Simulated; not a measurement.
## KCl (Fm-3m):S_Cl (−1), local modes and isotope shifts

Which modes are local to S_Cl in KCl (Fm-3m), and how do they shift with mass?

Main program and level: unnamed code; plane-wave PAW DFT, PBE; finite-displacement force constants among the atoms nearest to a defect, the others at rest; PAW set soft_1.

**1. The starting structure**

The cell holds 64 atoms: 32 K, 31 Cl and 1 S. Cell: a = 12.757 Å, b = 12.757 Å, c = 12.757 Å, α = 90.0°, β = 90.0°, γ = 90.0°. It derives from KCl (space group Fm-3m). Nearest the centre at fractional (0.250, 0.500, 0.500): S31 at 0.00 Å, K27 at 3.04 Å, K25 at 3.04 Å, K12 at 3.05 Å, K28 at 3.05 Å, K57 at 3.05 Å, K19 at 3.05 Å, Cl16 at 4.59 Å. The cell carries charge −1.

The cell's shortest repeat is 12.8 Å.

**2. Vibrational modes, charge −1**

Forces under small displacements give the force constants. A mode that lives on the defect needs only the atoms around it, at up to six displacements each.

The 7 atoms nearest to the defect's starting centre are displaced in turn, the others stay at rest.

Input file phon.qm1/input.yaml:

```yaml
crystal:
  lattice:
    - [12.75714226, 0.0, 0.0]
    - [0.0, 12.75714226, 0.0]
    - [0.0, 0.0, 12.75714226]
  atoms:
    - { symbol: K, position: [0.00088016721, -6.8448e-06, -0.00021701701] }
    - { symbol: K, position: [0.00171260364, 0.25161873618, 0.25134043223] }
    - { symbol: K, position: [0.25010613496, -2.08939e-05, 0.25123627744] }
    - { symbol: K, position: [0.25010693993, 0.25153581588, -0.00026607543] }
    - { symbol: Cl, position: [-0.00085170875, -2.526e-06, 0.24878076722] }
    - { symbol: Cl, position: [-0.00084169811, 0.24906792711, -0.00027495254] }
    - { symbol: Cl, position: [0.25011850594, 4.06273e-06, -0.00022825237] }
    - { symbol: Cl, position: [0.25007888397, 0.24543160862, 0.24515008483] }
    - { symbol: K, position: [0.00164941196, 5.618486e-05, 0.49975941677] }
    - { symbol: K, position: [0.0016816219, 0.25165826047, 0.74814036752] }
    - { symbol: K, position: [0.25007012119, 3.478335e-05, 0.74824442342] }
    - { symbol: K, position: [0.25008689171, 0.26125976261, 0.4997538617] }
    - { symbol: Cl, position: [-0.00081972511, 5.963823e-05, 0.75070815178] }
    - { symbol: Cl, position: [-0.00456079348, 0.24541856227, 0.49971757892] }
    - { symbol: Cl, position: [0.25008438488, 5.67502e-06, 0.49971061192] }
    - { symbol: Cl, position: [0.25006140065, 0.24540988071, 0.75429668755] }
    - { symbol: K, position: [0.00163127494, 0.50005793548, -0.00022841615] }
    - { symbol: K, position: [0.00166633381, 0.74840595482, 0.2514227417] }
    - { symbol: K, position: [0.25010565018, 0.50003647353, 0.26107174855] }
    - { symbol: K, position: [0.25011128239, 0.74849568788, -0.00024129876] }
    - { symbol: Cl, position: [-0.00449434603, 0.50001563359, 0.24518402205] }
    - { symbol: Cl, position: [-0.00085051512, 0.75094674829, -0.00027303503] }
    - { symbol: Cl, position: [0.25009880759, 0.50001274155, -0.00022944612] }
    - { symbol: Cl, position: [0.25010708464, 0.75454361495, 0.24514390891] }
    - { symbol: K, position: [0.01135550536, 0.49999619035, 0.49973382031] }
    - { symbol: K, position: [0.00169147651, 0.74840118103, 0.74812496071] }
    - { symbol: K, position: [0.25007737718, 0.50001203611, 0.73851889921] }
    - { symbol: K, position: [0.25008083764, 0.73874752069, 0.49982092956] }
    - { symbol: Cl, position: [-0.004536161, 0.49998228647, 0.75436034803] }
    - { symbol: Cl, position: [-0.00452434125, 0.75464435602, 0.49976166248] }
    - { symbol: S, position: [0.25005627011, 0.50000730367, 0.49979877669] }
    - { symbol: Cl, position: [0.25007466317, 0.7546231149, 0.75431349813] }
    - { symbol: K, position: [0.49933097337, 3.715371e-05, -0.00025015891] }
    - { symbol: K, position: [0.49844265888, 0.25164676882, 0.25135937343] }
    - { symbol: K, position: [0.75004484925, 5.735674e-05, 0.25061085086] }
    - { symbol: K, position: [0.75010928694, 0.25081785809, -0.00024631229] }
    - { symbol: Cl, position: [0.50103913579, -1.222836e-05, 0.24881169883] }
    - { symbol: Cl, position: [0.50100699174, 0.24904989727, -0.00024507328] }
    - { symbol: Cl, position: [0.75007278139, 4.696952e-05, -0.00024356083] }
    - { symbol: Cl, position: [0.75005842458, 0.24907646979, 0.24879872572] }
    - { symbol: K, position: [0.49857421691, -1.48307e-05, 0.49976309885] }
    - { symbol: K, position: [0.49844398186, 0.25161638513, 0.74810731729] }
    - { symbol: K, position: [0.75007477634, 5.644216e-05, 0.74897150372] }
    - { symbol: K, position: [0.75006322133, 0.25155987583, 0.49974860845] }
    - { symbol: Cl, position: [0.50103676968, 2.966147e-05, 0.75066841933] }
    - { symbol: Cl, position: [0.5046450553, 0.24544712526, 0.49971984619] }
    - { symbol: Cl, position: [0.75005706471, 2.51291e-05, 0.49978781703] }
    - { symbol: Cl, position: [0.75003159681, 0.24906656038, 0.75071977704] }
    - { symbol: K, position: [0.49857346215, 0.50003057461, -0.00018826205] }
    - { symbol: K, position: [0.49850193886, 0.74840712805, 0.2513408531] }
    - { symbol: K, position: [0.75009615887, 0.50004009499, 0.25135198129] }
    - { symbol: K, position: [0.75013207984, 0.74923786492, -0.00022324933] }
    - { symbol: Cl, position: [0.50467229619, 0.50003613793, 0.24518631018] }
    - { symbol: Cl, position: [0.50103993485, 0.75095712201, -0.00026672847] }
    - { symbol: Cl, position: [0.75008809521, 0.50005190891, -0.00018679992] }
    - { symbol: Cl, position: [0.75009403908, 0.75097596045, 0.24884057026] }
    - { symbol: K, position: [0.488768978, 0.50003010397, 0.49980723872] }
    - { symbol: K, position: [0.49848327032, 0.74837963352, 0.74818270889] }
    - { symbol: K, position: [0.75007371154, 0.50000377332, 0.74823503819] }
    - { symbol: K, position: [0.75008689038, 0.74849500326, 0.49981699204] }
    - { symbol: Cl, position: [0.50465318497, 0.49999412851, 0.7543587839] }
    - { symbol: Cl, position: [0.50469535156, 0.75457252928, 0.49978235944] }
    - { symbol: Cl, position: [0.7501494867, 0.50002748856, 0.49980660834] }
    - { symbol: Cl, position: [0.75008593508, 0.750983245, 0.75073816526] }
  host:
    repeats: [2, 2, 2]
    atoms:
      - { symbol: K, position: [0.0, 0.0, 0.0] }
      - { symbol: K, position: [0.0, 0.5, 0.5] }
      # ... 6 more atoms of the perfect host
total_charge: -1
basis:
  ecutwfc: 420
  xc_grid: 2
hamiltonian:
  xc: pbe
  pseudopotentials: { kind: paw, paw: { folder: soft_1 } }
kpoints:
  mp_grid: { grid: [1, 1, 1] }
scf:
  occupations: { method: fermi_dirac, width: 0.01 }
  max_iter: 60
output: {}
checkpoint:
  read: "../qm1.relax_smeared.run"
  write: "../phon.qm1.run"
  compress: false
  write_wavefunctions: false
  write_every: 100000
phonons:
  supercell: [1, 1, 1]
  displaced_sites: [11, 18, 24, 26, 27, 30, 56]
```

Run with:

```bash
dft run input.yaml --threads 4 --pin off --max-ram 7536MiB --backend cpu --events-out ev --progress --plain --runs-dir out
```

Numbers of over 12 decimals in the logs are rounded to 6 here.

Log:

```text
[... repeated set-up lines and file paths are left out, and long positions are rounded to six places ...]
Engine: dft, aarch64-unknown-linux-gnu
Pseudopotentials: kind: paw
Pseudopotential: K, paw, valence charge 9, recommended cutoff 420 eV (normal), soft_1/K.paw
Pseudopotential: Cl, paw, valence charge 7, recommended cutoff 420 eV (normal), soft_1/Cl.paw
Pseudopotential: S, paw, valence charge 6, recommended cutoff 420 eV (normal), soft_1/S.paw
Functional definition: PBE
  parameter kappa = 0.804
  parameter beta = 0.066725
  exchange = pbe_x(kappa = kappa, mu = beta*pi^2/3)
  correlation = pbe_c(beta = beta)
Crystal: 64 atoms, lattice volume = 2076.157 Å³
Basis set: ecut = 420 eV, 40651 PW (Γ), exchange–correlation on 180×180×180 points (8 copies of the dense FFT grid, shifted against one another)
Bands: 320, of which v1, the nominal top of the filled ones, is band 256 counted from 1 (255 counted from 0)
Symmetry: 1 space group operations
k-points: 1
Non-local potential: K, projectors of the file, l = 0: 3, l = 1: 2, l = 2: 2
Non-local potential: Cl, projectors of the file, l = 0: 2, l = 1: 2, l = 2: 1
Non-local potential: S, projectors of the file, l = 0: 2, l = 1: 2, l = 2: 1
PAW form: soft (Blöchl's): semilocal exchange-correlation on the pseudo side does not see the compensation charge
PAW one-centre angular grid: K, 110 points (default); XC on 64 Gauss nodes
PAW one-centre angular grid: Cl, 110 points (default); XC on 64 Gauss nodes
PAW one-centre angular grid: S, 110 points (default); XC on 64 Gauss nodes
Initial density: read from a saved state, or passed on in memory by an earlier SCF of this step, an earlier step, the calling program or the single point that the run made first
Stability of the state it starts from, as read at its close in the unpolarized treatment: not read negative (Ritz values of 1 − χ₀K, real part plus size of imaginary part, from 1.1 to 1.8, by its mixing steps under no symmetry)
Initial wavefunctions: those read from a saved state, or passed on in memory by an earlier step or the calling program
Functional: x = pbe(κ = 0.804, μ = 0.219515), c = pbe(β = 0.066725)
iter 1 solved again at ethr=5.05e-12 eV; its pass at ethr=3.10e-3 eV (dr2=2.59e-8 eV) is discarded
SCF iter   1: F=—  HF=-83695.566736 eV  |F-HF|=—  |Δ(HF+E_count)|=         —  Δρ=8.87e-7  dr2=2.59e-8  ethr=5.05e-12  ⟨swp⟩=3.0  Hψ=890  notcnv=0
preconditioner: auto → Resta (q_TF=auto, 2.161 Å⁻¹)  ε∞=2.5  [insulator: Δε(μ)=2.307 eV  Ē_g=14.030 eV  σ=0.010 eV  W_gap=1.00  n_scr=364 (ndim 8)  ℏωp=17.2 eV  f_vac=0.096  D(μ)=0.00/eV (n_scr^D=0)  ε∞_Penn≈2.5]
SCF iter   2: F=—  HF=-83695.566736 eV  |F-HF|=—  |Δ(HF+E_count)|=   1.89e-9  Δρ=3.24e-7  dr2=4.47e-9  ethr=5.05e-12  ⟨swp⟩=2.0  Hψ=417  notcnv=0
SCF iter   3: F=—  HF=-83695.566736 eV  |F-HF|=—  |Δ(HF+E_count)|=   2.42e-9  Δρ=1.27e-7  dr2=7.94e-10  ethr=1.00e-12  ⟨swp⟩=2.0  Hψ=416  notcnv=0
SCF iter   4: F=-83695.566736 eV  HF=-83695.566736 eV  |F-HF|=1.46e-11  |Δ(HF+E_count)|=  7.28e-10  Δρ=4.12e-8  dr2=4.96e-11  ethr=1.00e-12  ⟨swp⟩=4.0  Hψ=1152  notcnv=0
SCF 1 converged in 4 iterations: F = -83695.566736 eV  dr2 = 4.96e-11
[...]
eigensolver tolerance schedule calibrated: the retry pair's looser diagonalisation under-reported the residual by θ = 0.81 (0.12/decade); [...]
[...]
SCF 2 converged in 7 iterations: F = -83695.566727 eV  dr2 = 5.18e-12
[...]
SCF 3 converged in 10 iterations: F = -83695.566731 eV  dr2 = 1.85e-12
[...]
eigensolver tolerance schedule calibrated: the retry pair's looser diagonalisation under-reported the residual by θ = 0.89 (0.13/decade); [...]
[...]
SCF 4 converged in 7 iterations: F = -83695.566733 eV  dr2 = 3.08e-12
[...]
SCF 5 converged in 10 iterations: F = -83695.566731 eV  dr2 = 1.87e-12
[...]
eigensolver tolerance schedule calibrated: the retry pair's looser diagonalisation under-reported the residual by θ = 0.82 (0.12/decade); [...]
[...]
eigensolver tolerance schedule calibrated: the retry pair's looser diagonalisation under-reported the residual by θ = 0.82 (0.12/decade); [...]
[...]
SCF 39 converged in 10 iterations: F = -83695.566726 eV  dr2 = 1.34e-12
[...]
eigensolver tolerance schedule calibrated: the retry pair's looser diagonalisation under-reported the residual by θ = 0.89 (0.13/decade); [...]
[...]
SCF 40 converged in 7 iterations: F = -83695.566732 eV  dr2 = 2.81e-12
[...]
SCF 41 converged in 10 iterations: F = -83695.566732 eV  dr2 = 1.57e-12
[...]
eigensolver tolerance schedule calibrated: the retry pair's looser diagonalisation under-reported the residual by θ = 0.89 (0.13/decade); [...]
[...]
SCF 42 converged in 7 iterations: F = -83695.566731 eV  dr2 = 3.05e-12
[...]
SCF 43 converged in 10 iterations: F = -83695.566733 eV  dr2 = 1.79e-12
SCF converged after 4 iterations
Free energy (F): -83695.566736 eV
Harris-Foulkes:  -83695.566736 eV  (|F-HF|=1.46e-11)
Internal energy: -83695.566736 eV  (E = F + TS)
E sigma→0 (E₀):  -83695.566736 eV
Fermi energy:    4.463819 eV
--- Per-component energies (eV) ---
  E_band       = -4347.176679
  E_kinetic    = 13027.694999
  E_local      = -27046.384435  (includes V_loc(G=0)·N_el)
  E_nonlocal   = 1406.897794
  E_hartree    = 9168.759332
  E_xc         = -7790.298128
  E_vxc        = -9032.102698  (∫ρ·V_xc dr)
  E_paw        = -46070.542070  (= ΣΔE_a)
  E_vpaw       = -1040.804248  (= ΣTr[D̂ρ^β])
  E_aug_tail   = 0.003224  (compensation charges beyond the density's cutoff)
  E_ewald      = -26391.697451
  E_smearing   = -0.000000  (= −TS)
  E_closure    = -0.000000  (closes the sum)
  E_deformation_potential = -9.528975  (in the stress; not in F)
  Σ components = -83695.566736   (vs F -83695.566736, Δ=0.00e0)
--- Forces (eV/Å), atoms counted from 1 ---
  atom   1  K      0.00092337     0.00041137    -0.00070357
  atom   2  K     -0.00061742    -0.00016354    -0.00036021
  [... 9 atoms left out ...]
  atom  12  K     -0.00043831     0.00004982    -0.00030818
  [... 3 atoms left out ...]
  atom  16  Cl     0.00021685     0.00025226     0.00073404
  [... 2 atoms left out ...]
  atom  19  K     -0.00033542    -0.00038222    -0.00085078
  [... 5 atoms left out ...]
  atom  25  K     -0.00071684     0.00024711     0.00058477
  [... 1 atom left out ...]
  atom  27  K     -0.00027021    -0.00009056     0.00039155
  atom  28  K      0.00009246     0.00029306    -0.00113041
  atom  29  Cl     0.00034800     0.00088276    -0.00005009
  [... 1 atom left out ...]
  atom  31  S      0.00037514    -0.00001138    -0.00019602
  atom  32  Cl     0.00020074    -0.00011955     0.00095650
  [... 24 atoms left out ...]
  atom  57  K      0.00110288    -0.00015952    -0.00053424
  [... 7 atoms left out ...]
  max |Σ_I F_I| component: 4.93e-6 eV/Å
--- Band table (eV) ---
  k-point 0: bands = ["-26.8522", "-26.8494", "-26.8493", "-26.8492", [... 312 left out ...] "8.9151", "8.9152", "8.9764", "9.0593"]
--- Phonons: 42 displaced members + reference (amplitude 0.0025 Å, Σ member SCF iterations 357) ---
  symmetry images taken by strict's conditions (phonons.symmetry_images: auto; settled by no image being taken that strict refuses)
  force constants formed among 7 of 64 sites (K 11, K 18, K 24, K 26, K 27, S 30, K 56); the other 57 at rest. The modes move the named sites alone.
  the frequencies, the zero-point energy and the sums are of the block with the acoustic sum rule laid on its rows. Row sums over every site: 3.3e-4 eV/Å² at the most
  transpose residual: 6.8e-5 eV/Å²
  largest component of a force at the reference: 1.1e-3 eV/Å on a named site, 1.2e-3 eV/Å on a site at rest
  frequencies among the named sites at Γ of the cell (cm⁻¹): 72.78 72.80 72.80 85.25 85.27 85.30 95.31 95.33 95.34 110.14 110.16 110.16 111.55 111.57 111.59 121.73 121.77 149.21 194.95 195.05 195.12
  unstable modes among the named sites: 0
  frequencies as built, with no sum rule (cm⁻¹): 72.78 72.80 72.81 85.26 85.28 85.31 95.32 95.34 95.35 110.15 110.16 110.17 111.56 111.58 111.59 121.73 121.77 149.22 194.95 195.05 195.12
  zero-point energy: 0.148979 eV/cell   skipped modes (ω ≤ 0): 0
  not written: the harmonic force-constant file, the file of eigenvectors (these modes' are written with the force constants), the density of states and the dispersion, which are of every site
```

Wall time 13 min (4 threads of Arm Neoverse V1, shared host); peak memory 2.3 GiB.

Reading the cycles: dr2 is the Hartree energy of the density residual (eV), the measure of convergence; HF is the Harris–Foulkes estimate of the energy, which meets the free energy F at convergence.

Frequencies (cm⁻¹): 73, 73, 73, 85, 85, 85, 95, 95, 95, 110, 110, 110, 112, 112, 112, 122, 122, 149, 195, 195, 195.

The highest modes, neighbours within 0.3 cm⁻¹ together, with the atoms that hold the largest share of the mass-weighted motion:

| mode (cm⁻¹) | modes | mostly on | share |
| --- | --- | --- | --- |
| 195 | 3 | S31 | 0.76 |
| 149 | 1 | 6 K atoms | 1.00 |
| 122 | 2 | 6 K atoms | 1.00 |
| 112 | 3 | 6 K atoms | 1.00 |
| 110 | 3 | 6 K atoms | 0.97 |

Displacements in the mode at 195 cm⁻¹ (one member of the set), the longest set to 1:

| atom | x | y | z |
| --- | --- | --- | --- |
| S31 | -1.00 | -0.02 | -0.09 |
| K25 | 0.36 | 0.00 | 0.00 |
| K57 | 0.36 | 0.00 | 0.00 |
| K27 | 0.03 | 0.00 | 0.03 |
| K19 | 0.03 | 0.00 | 0.03 |
| K12 | 0.03 | 0.01 | 0.00 |
| K28 | 0.03 | 0.01 | 0.00 |

The same force constants with one atom's mass changed (harmonic; one of equivalent atoms and modes; a selection: the three modes with most weight on each atom were tried, and rows pass where the shift fits the atom's share).

| atom | mass (u) | new mass (u) | mode (cm⁻¹) | with the new mass (cm⁻¹) | old over new |
| --- | --- | --- | --- | --- | --- |
| S31 | 32.060 | 33.968 | 195 | 191 | 1.022 |

**3. Results**

* atoms displaced: 7
* highest modes: 195 (3 modes), 149, 122 (2 modes), 112 (3 modes) cm⁻¹
* highest mode lies on: S31, share 0.76

In words: The highest mode among the displaced atoms lies at 195 cm⁻¹, with a share of 0.76 on S31. No mode lies more than 3 % above the host's highest zone-centre mode (197 cm⁻¹, from a linear-response run of the host's unit cell, which may be at another functional or a lower cutoff, so it is good to some per cent); those near or below it would mix with host modes that the held atoms shut out, so they aren't local modes for certain. In the relaxed cell the nearest neighbours of S31 are K25 at 3.05 Å, K57 at 3.05 Å and K27 at 3.05 Å. Limits: harmonic modes at zero temperature, the far atoms held, one cell of 64 atoms sampled at the zone centre, and PBE's own bond lengths, which move frequencies by a few per cent.

[Logs are printed without paths, hosts, clocks, repeated set-up lines and the standing remarks that a program may print on its own settings, such as how far it seeks lower states.]

[Hosts, paths, dates, database ids (printed as entryN), source tags and the programs' standing remarks are cut or masked in the printed files.]

[For some hosts the program warned that the k-mesh of the response run may be too coarse for force constants and the static dielectric constant; such warnings are not shown here.]
